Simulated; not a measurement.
# ZrSe2 (2H monolayer): the gap up the ladder of methods

Wanted: a ladder of band gaps for ZrSe2 (2H monolayer), cheapest first.

Main program and level: unnamed code; density functionals, hybrids and G0W0, plane waves, PAW.

## 1. Starting point

The cell holds 3 atoms: 1 Zr and 2 Se. Cell: a = 3.706 Å, b = 3.706 Å, c = 29.900 Å, α = 90.0°, β = 90.0°, γ = 120.0°. Vacuum lies along c.

The structure was relaxed with PBE. The runs that relaxed it are not among those shown. The Coulomb interaction is cut off across the vacuum.

## 2. PBE on the 6×6×1 mesh

Levels along a band path, at the cheap level, show where the edges lie and whether the meshes to come will hold them.

This step: DFT, PBE, plane waves, PAW; PAW set soft_1.

The input, input.yaml:

```yaml
crystal:
  lattice:
    - [3.706453634, 0.0, 0.0]
    - [-1.853226817, 3.209883005, 0.0]
    - [0.0, 0.0, 29.9]
  atoms:
    - { symbol: Zr, position: [0.3333333333, 0.6666666667, 0.5] }
    - { symbol: Se, position: [0.6666666667, 0.3333333333, 0.5564375631] }
    - { symbol: Se, position: [0.6666666667, 0.3333333333, 0.4435624369] }
  periodic: [true, true, false]
kpoints:
  mp_grid: { grid: [6, 6, 1] }
  band_path:
    path:
      - [0, 0, 0]
      - [0.5, 0, 0]
      - [0.3333333333333, 0.3333333333333, 0]
      - [0, 0, 0]
    npoints: 10
hamiltonian:
  xc: pbe
  pseudopotentials: { kind: paw, paw: { folder: soft_1 } }
scf:
  occupations: { method: fermi_dirac, width: 0.02 }
  n_extra_bands: 5
output:
  eigenvalues: true
  forces: true
  stress: true
  write_density: true
  write_potential: true
  elf: true
  volumetric_format: npy
```

The run is started by

```
$ dft run input.yaml --threads 4 --pin off --max-ram 17510MiB --backend cpu --events-out ev --progress --plain --runs-dir out
```

Numbers of over 12 decimals in the logs are rounded to 6 here.

What it wrote:

```text
scf.n_extra_bands = 5 over 22 filled bands (N_el = 44.0): the run solves 27 bands
Engine: dft, aarch64-unknown-linux-gnu
Pseudopotentials: kind: paw
Pseudopotential: Zr, paw, valence charge 12, recommended cutoff 420 eV (normal), soft_1/Zr.paw
Pseudopotential: Se, paw, valence charge 16, recommended cutoff 420 eV (normal), soft_1/Se.paw
Functional definition: PBE
  parameter kappa = 0.804
  parameter beta = 0.066725
  exchange = pbe_x(kappa = kappa, mu = beta*pi^2/3)
  correlation = pbe_c(beta = beta)
Crystal: 3 atoms, lattice volume = 355.729 Å³
Basis set: ecut = 420 eV, 6999 PW (Γ), exchange–correlation on 50×50×400 points (8 copies of the dense FFT grid, shifted against one another)
Bands: 27, of which v1, the nominal top of the filled ones, is band 22 counted from 1 (21 counted from 0)
Symmetry: 12 space group operations
Space group: P-6m2 (ITA 187), of the structure as read, at distance tolerance 7.1e-5 Å
k-points: 7 of 36 (time reversal used)
Non-local potential: Zr, projectors of the file, l = 0: 3, l = 1: 2, l = 2: 2, l = 3: 1
Non-local potential: Se, projectors of the file, l = 0: 2, l = 1: 2, l = 2: 3, l = 3: 1
PAW form: soft (Blöchl's): semilocal exchange-correlation on the pseudo side does not see the compensation charge
PAW one-centre angular grid: Zr, 590 points (default); XC on 64 Gauss nodes
PAW one-centre angular grid: Se, 590 points (default); XC on 64 Gauss nodes
Initial density: superposition of atomic densities (neutral atoms: chi_scale 0, normalization atom)
Initial wavefunctions: pseudopotential atomic-orbital guess
Functional: x = pbe(κ = 0.804, μ = 0.219515), c = pbe(β = 0.066725)
SCF iter   1: F=—  HF=-15126.159667 eV  |F-HF|=—  |Δ(HF+E_count)|=         —  Δρ=1.80e-2  dr2=1.83e0  ethr=3.10e-3  ⟨swp⟩=13.3  Hψ=1179  notcnv=0
preconditioner: auto → Resta (q_TF=auto, 1.926 Å⁻¹)  ε∞=1.9  [insulator: Δε(μ)=1.320 eV  Ē_g=8.153 eV  σ=0.020 eV  W_gap=1.00  n_scr=18 (ndim 8)  ℏωp=7.9 eV  f_vac=0.757  D(μ)=0.00/eV (n_scr^D=0)  ε∞_Penn≈1.9  vacuum switching on, ρ_ref=4.8e-3 e/Å³]
SCF iter   2: F=—  HF=-15125.758272 eV  |F-HF|=—  |Δ(HF+E_count)|=   4.01e-1  Δρ=8.85e-3  dr2=5.69e-1  ethr=3.10e-3  ⟨swp⟩=4.0  Hψ=420  notcnv=0  defer=7
SCF iter   3: F=—  HF=-15125.707190 eV  |F-HF|=—  |Δ(HF+E_count)|=   5.11e-2  Δρ=5.61e-3  dr2=2.37e-1  ethr=1.29e-3  ⟨swp⟩=3.6  Hψ=339  notcnv=0  defer=7
SCF iter   4: F=—  HF=-15125.674841 eV  |F-HF|=—  |Δ(HF+E_count)|=   3.23e-2  Δρ=1.93e-3  dr2=1.03e-2  ethr=5.38e-4  ⟨swp⟩=3.4  Hψ=356  notcnv=0  defer=6
SCF iter   5: F=—  HF=-15125.675067 eV  |F-HF|=—  |Δ(HF+E_count)|=   2.25e-4  Δρ=2.61e-4  dr2=4.30e-4  ethr=2.34e-5  ⟨swp⟩=3.3  Hψ=366  notcnv=0  defer=6
SCF iter   6: F=—  HF=-15125.675139 eV  |F-HF|=—  |Δ(HF+E_count)|=   7.20e-5  Δρ=1.07e-4  dr2=2.19e-5  ethr=9.78e-7  ⟨swp⟩=3.3  Hψ=371  notcnv=0  defer=6
SCF iter   7: F=—  HF=-15125.675162 eV  |F-HF|=—  |Δ(HF+E_count)|=   2.34e-5  Δρ=1.63e-5  dr2=1.42e-6  ethr=4.97e-8  ⟨swp⟩=4.1  Hψ=479  notcnv=0  defer=6
SCF iter   8: F=-15125.675162 eV  HF=-15125.675162 eV  |F-HF|=2.72e-9  |Δ(HF+E_count)|=   2.68e-7  Δρ=5.91e-6  dr2=7.56e-8  ethr=2.27e-10  ⟨swp⟩=22.3  Hψ=2007  notcnv=0
SCF 1 converged in 8 iterations: F = -15125.675162 eV  dr2 = 7.56e-8
[...]
NSCF: frozen V_eff on 31 k-points
SCF converged after 8 iterations
Free energy (F): -15125.675162 eV
Harris-Foulkes:  -15125.675162 eV  (|F-HF|=2.72e-9)
Internal energy: -15125.675162 eV  (E = F + TS)
E sigma→0 (E₀):  -15125.675162 eV
Fermi energy:    -5.922476 eV
--- Per-component energies (eV) ---
  E_band       = -1527.628532
  E_kinetic    = 536.747126
  E_local      = -90393.301145  (includes V_loc(G=0)·N_el)
  E_nonlocal   = -635.444972
  E_hartree    = 44899.279281
  E_xc         = -325.373014
  E_vxc        = -364.041743  (∫ρ·V_xc dr)
  E_paw        = -7223.628914  (= ΣΔE_a)
  E_vpaw       = -470.174463  (= ΣTr[D̂ρ^β])
  E_aug_tail   = -0.000765  (compensation charges beyond the density's cutoff)
  E_ewald      = 38016.047242
  E_smearing   = -0.000000  (= −TS)
  E_closure    = -0.000000  (closes the sum)
  Σ components = -15125.675162   (vs F -15125.675162, Δ=0.00e0)
--- Forces (eV/Å), atoms counted from 1 ---
  atom   1  Zr     0.00000000    -0.00000000    -0.00000000
  atom   2  Se     0.00000000    -0.00000000    -0.00069336
  atom   3  Se     0.00000000    -0.00000000     0.00069336
  max |Σ_I F_I| component: 7.63e-17 eV/Å
--- 2D stress c σ (N/m, compression-positive) ---
       -0.002934       0.000000       0.000000
        0.000000      -0.002934       0.000000
        0.000000       0.000000       0.000000
  P = ½ c Tr σ = -0.0029 N/m
--- Band table (eV; the first three rows and the last of 7) ---
  k-point 0: bands = [... 18 lower, -7.4938, -6.6790, -6.6003, -6.6003, -4.2903, -2.7575, -2.7575, -2.6267, ... 1 higher]
  k-point 1: bands = [... 18 lower, -7.5617, -7.2824, -7.0136, -6.3892, -4.7492, -2.8733, -2.8367, -2.8148, ... 1 higher]
  k-point 2: bands = [... 18 lower, -8.6397, -7.6268, -6.8844, -6.6372, -5.4702, -2.9096, -2.6155, -2.2528, ... 1 higher]
  k-point 6: bands = [... 18 lower, -8.7587, -8.5635, -7.7989, -6.9168, -4.8085, -3.5147, -1.8066, -1.7622, ... 1 higher]
```

Elapsed: 3.9 s, on 4 threads of Arm Neoverse V2, shared host; peak memory 0.64 GiB.

This step gave:

| Property | Result |
| --- | --- |
| filled bands | 22 |
| gap | 0.7959 eV |
| valence top at | k = (0.100, 0.100, 0.000) |
| conduction bottom at | k = (0.400, 0.000, 0.000) |
| least direct gap | 1.096 eV |
| cell height | 29.9 Å |
| thickness between outer atoms | 3.375 Å |
| ionisation potential (top face) | 6.308 eV |
| electron affinity (top face) | 5.512 eV |

The gap is indirect, with the least direct gap 0.30 eV higher.

## 3. PBE+SOC on the 9×9×1 mesh

The many-body steps leave out spin-orbit coupling, so its effect is taken from a two-component run, with twice the bands.

This step: DFT, PBE with spin-orbit coupling, plane waves, PAW; PAW set soft_1.

input.yaml: that of step 2 with these lines changed.

```diff
@@ -11,3 +11,3 @@
 kpoints:
-  mp_grid: { grid: [6, 6, 1] }
+  mp_grid: { grid: [9, 9, 1] }
   band_path:
@@ -21,6 +21,9 @@
   xc: pbe
-  pseudopotentials: { kind: paw, paw: { folder: soft_1 } }
+  pseudopotentials: { kind: paw_fr, paw: { folder: soft_1 } }
 scf:
   occupations: { method: fermi_dirac, width: 0.02 }
-  n_extra_bands: 5
+  n_extra_bands: 10
+magnetization:
+  noncollinear: true
+  spin_orbit: true
 output:
@@ -29,5 +32 @@
   stress: true
-  write_density: true
-  write_potential: true
-  elf: true
-  volumetric_format: npy
```

What it wrote:

```text
[...]
non-collinear run that drives no moment, with spin-orbit: no starting moment large enough to seed its density (crystal.atoms[].spin), no starting occupations that ask for one, no magnetisation constraint and no magnetic field, so the semilocal B_xc is pinned to zero
Crystal: 3 atoms, lattice volume = 355.729 Å³
Basis set: ecut = 420 eV, 6999 PW (Γ), exchange–correlation on 50×50×400 points (8 copies of the dense FFT grid, shifted against one another)
Bands: 54, of which v1, the nominal top of the filled ones, is band 44 counted from 1 (43 counted from 0)
Symmetry: 12 space group operations + 12 with time reversal
[...]
k-points: 12 of 81 (time reversal used)
Projection manifold: j_resolved (fully-relativistic pseudo-atomic orbitals)
[...]
Fermi energy:    -5.873386 eV
[...]
--- Forces (eV/Å), atoms counted from 1 ---
  atom   1  Zr     0.00000000    -0.00000000    -0.00000000
  atom   2  Se     0.00000000    -0.00000000     0.01033250
  atom   3  Se     0.00000000    -0.00000000    -0.01033250
  max |Σ_I F_I| component: 8.85e-17 eV/Å
--- 2D stress c σ (N/m, compression-positive) ---
       -0.048510       0.000000       0.000000
       -0.000000      -0.048510       0.000000
        0.000000       0.000000       0.000000
  P = ½ c Tr σ = -0.0485 N/m
--- Band table (eV; the first three rows and the last of 12) ---
  k-point 0: bands = [... 40 lower, -6.6616, -6.6616, -6.4896, -6.4896, -4.2798, -4.2798, -2.8258, -2.8258, ... 6 higher]
  k-point 1: bands = [... 40 lower, -6.8016, -6.8016, -6.3552, -6.3552, -4.4855, -4.4855, -2.8956, -2.8956, ... 6 higher]
  k-point 2: bands = [... 40 lower, -7.1585, -7.1585, -6.4521, -6.4521, -5.0369, -5.0369, -2.8881, -2.8881, ... 6 higher]
  k-point 11: bands = [... 40 lower, -7.8915, -7.6930, -6.9172, -6.9065, -4.8614, -4.7367, -3.5119, -3.5017, ... 6 higher]
[key lines of the parts left out:]
SCF converged after 9 iterations
Magnetization: |M| = 0.0000 μB,  M = (+0.0000, +0.0000, +0.0000) μB
Free energy (F): -15126.866641 eV
```

Run time: 34 s. Hardware: 4 threads; peak memory 1.7 GiB; 2.2 min of CPU time.

This step gave:

| Item | Value |
| --- | --- |
| filled bands | 44 |
| gap | 0.7462 eV |
| valence top at | k = (0.111, 0.111, 0.000) |
| conduction bottom at | k = (0.400, 0.000, 0.000) |
| least direct gap | 1.027 eV |
| cell height | 29.9 Å |
| thickness between outer atoms | 3.375 Å |
| ionisation potential (top face) | 6.249 eV |
| electron affinity (top face) | 5.503 eV |

The gap stands −0.05 eV against PBE.

## 4. HSE06 on the 6×6×1 mesh

HSE06 mixes in a quarter of exact exchange at short range. Exchange couples all pairs of k points, which makes a full band path dear, so levels are read on the mesh and at chosen points.

This step: DFT, HSE06, plane waves, PAW; PAW set soft_1.

The input, input.yaml:

```yaml
crystal:
  lattice:
    - [3.706453634, 0.0, 0.0]
    - [-1.853226817, 3.209883005, 0.0]
    - [0.0, 0.0, 29.9]
  atoms:
    - { symbol: Zr, position: [0.3333333333, 0.6666666667, 0.5] }
    - { symbol: Se, position: [0.6666666667, 0.3333333333, 0.5564375631] }
    - { symbol: Se, position: [0.6666666667, 0.3333333333, 0.4435624369] }
  periodic: [true, true, false]
kpoints:
  mp_grid: { grid: [6, 6, 1] }
  band_path:
    path:
      - [0.0, 0.0, 0.0]
      - [0.5, 0.0, 0.0]
      - [0.3333333333, 0.3333333333, 0.0]
      - [0.1, 0.1, 0.0]
      - [0.4, 0.0, 0.0]
      - [0.1666666667, 0.1666666667, 0.0]
    npoints: 1
hamiltonian:
  xc: hse06
  pseudopotentials: { kind: paw, paw: { folder: soft_1 } }
scf:
  occupations: { method: fixed }
  n_extra_bands: 5
  convergence: { dr2_threshold: 1.0e-10 }
output:
  eigenvalues: true
```

What it wrote:

```text
[...]
davidson cushion auto → on  (no smearing: the cushion is to keep the highest requested band from converging to the state above it; pin scf.eigensolver.cushion to override)
Crystal: 3 atoms, lattice volume = 355.729 Å³
Basis set: ecut = 420 eV, 6999 PW (Γ)
Bands: 27, of which v1, the nominal top of the filled ones, is band 22 counted from 1 (21 counted from 0)
Symmetry: 12 space group operations
[...]
k-points: 7 of 36 (time reversal used)
[...]
k-point 0: bands = [... 18 lower, -8.1923, -7.3428, -7.2466, -7.2466, -3.9753, -2.5849, -2.5849, -2.3060, ... 1 higher]
  k-point 1: bands = [... 18 lower, -8.3160, -7.9752, -7.7090, -7.0452, -4.5049, -2.6823, -2.4995, -2.4956, ... 1 higher]
  k-point 2: bands = [... 18 lower, -9.5293, -8.4056, -7.5750, -7.3192, -5.3439, -2.5545, -2.1793, -1.9966, ... 1 higher]
  k-point 6: bands = [... 18 lower, -9.6558, -9.4544, -8.6129, -7.6394, -4.6240, -3.1103, -1.4740, -1.3542, ... 1 higher]
  the weakly bound empty levels are not read free of the cell's end (exact_exchange)
[key lines of the parts left out:]
Free energy (F): -15131.228711 eV
Fermi energy:    -7.044558 eV
```

Elapsed: 84 s, on 4 threads; peak memory 4.9 GiB; 5.3 min of CPU time.

This step gave:

- gap: 1.534 eV
- valence top at: k = (0.100, 0.100, 0.000)
- conduction bottom at: k = (0.400, 0.000, 0.000)
- least direct gap: 1.933 eV
- ionisation potential (top face): 6.959 eV
- electron affinity (top face): 5.425 eV

The gap stands +0.74 eV against PBE.

## 5. PBE0 on the 6×6×1 mesh

PBE0 differs from HSE06 by long-range exchange, so the pair shows what that tail is worth.

This step: DFT, PBE0, plane waves, PAW; PAW set soft_1.

input.yaml: that of step 4 with these lines changed.

```diff
@@ -22,3 +22,3 @@
 hamiltonian:
-  xc: hse06
+  xc: pbe0
   pseudopotentials: { kind: paw, paw: { folder: soft_1 } }
@@ -27,3 +27,2 @@
   n_extra_bands: 5
-  convergence: { dr2_threshold: 1.0e-10 }
 output:
```

What it wrote:

```text
[...]
Crystal: 3 atoms, lattice volume = 355.729 Å³
Basis set: ecut = 420 eV, 6999 PW (Γ)
Bands: 27, of which v1, the nominal top of the filled ones, is band 22 counted from 1 (21 counted from 0)
Symmetry: 12 space group operations
[...]
k-points: 7 of 36 (time reversal used)
[...]
k-point 0: bands = [... 18 lower, -8.5769, -7.7118, -7.6006, -7.6006, -3.6100, -2.2375, -2.2375, -1.9288, ... 1 higher]
  k-point 1: bands = [... 18 lower, -8.6994, -8.3533, -8.0760, -7.4045, -4.1449, -2.3389, -2.1282, -2.1268, ... 1 higher]
  k-point 2: bands = [... 18 lower, -9.9323, -8.7903, -7.9357, -7.6912, -5.0053, -2.1855, -1.8057, -1.6397, ... 1 higher]
  k-point 6: bands = [... 18 lower, -10.0656, -9.8490, -9.0042, -8.0222, -4.2587, -2.7386, -1.1110, -0.9772, ... 1 higher]
  the weakly bound empty levels are not read free of the cell's end (exact_exchange)
[key lines of the parts left out:]
Free energy (F): -15130.811599 eV
Fermi energy:    -7.404472 eV
```

Wall time 83 s (4 threads); peak memory 4.9 GiB.

Numbers from this step:

| Property | Result |
| --- | --- |
| gap | 2.219 eV |
| valence top at | k = (0.100, 0.100, 0.000) |
| conduction bottom at | k = (0.400, 0.000, 0.000) |
| least direct gap | 2.645 eV |
| ionisation potential (top face) | 7.313 eV |
| electron affinity (top face) | 5.094 eV |

The gap stands +1.42 eV against PBE.

[end of part 1 of 2]

[Paths, hosts, dates, memory and timing lines, banners, echoed tables and standing remarks are left out of the program output.]

[Logs are printed without paths, hosts, clocks, repeated set-up lines and the standing remarks that a program may print on its own settings, such as how far it seeks lower states.]

[Runs of the session that timed out or met a known fault of the program may be left out.]

[Cells called generated may have been cut or substituted from an entry of the Crystallography Open Database or the Materials Project.]

[Hosts, paths, dates, database ids (printed as entryN), source tags and the programs' standing remarks are cut or masked in the printed files.]
